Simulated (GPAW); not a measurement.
Entries from a set of simulations; values are calculated unless marked as measured.

## Work function of 2H-WSSe monolayer at several levels

The cell holds 3 atoms: 1 Se, 1 W and 1 S. Cell: a = 3.252 Å, b = 3.252 Å, c = 19.252 Å, α = 90.0°, β = 90.0°, γ = 120.0°. Vacuum lies along c.

```yaml
method: GPAW, PAW setups; slab in vacuum (and 2 further levels or steps)
program: GPAW 26.7.0
settings_of_one_run: mode pw, cutoff 400 eV, PBE, k mesh (12, 12), fermi-dirac smearing, smearing width 0.05 eV, nbands 160, dipole on, probe 5.8 Å, vac 8 Å
cost: 10 runs, 20 min in all on 1 thread of Arm Neoverse N1, shared host (the runs of this entry)
notes: The levels nearest the Fermi level on the mesh lie 1.70 eV apart, so the slab is gapped there: the smearing puts the Fermi level inside the gap, and from either face the ionisation energy is the work function plus 0.85 eV. Both are Kohn-Sham levels on the mesh, and semilocal gaps are too small, so the affinity tends to come out too large and the ionisation energy too small. Work functions of a gapped slab move with the place of the Fermi level in the gap; over the runs without a planted fault the highest filled level on the mesh lies 5.70 (revPBE) to 6.21 eV (vdW-DF2) under the upper vacuum level. The relaxation of atoms and cell ran in a fully periodic cell without the dipole layer, so the atoms of this polar layer felt a small spurious field. The layer’s cell and atoms come from the relaxation; spin-orbit coupling and temperature are left out.
work_function_upper_and_lower_face_fermi_level_placed_in_the_gap_by_the_smearing: 4.944 and 4.213 eV
ionisation_energy_from_the_upper_face_highest_filled_level_on_the_mesh: 5.80 eV
electron_affinity_from_the_upper_face_lowest_empty_kohn_sham_level_on_the_mesh: 4.10 eV
dipole_along_the_normal: -0.0369 e Å
```

With plane waves and PBE the ionisation energy from the upper face is 5.80 eV and the Kohn-Sham electron affinity 4.10 eV. The two faces differ by 0.73 eV, the step that the slab's dipole makes (e p/(ε0 A) gives 0.73 eV), so the dipole layer is needed.

[Logs are printed without paths, hosts, clocks, repeated set-up lines and the standing remarks that a program may print on its own settings, such as how far it seeks lower states.]

[Hosts, paths, dates, database ids (printed as entryN), source tags and the programs' standing remarks are cut or masked in the printed files.]
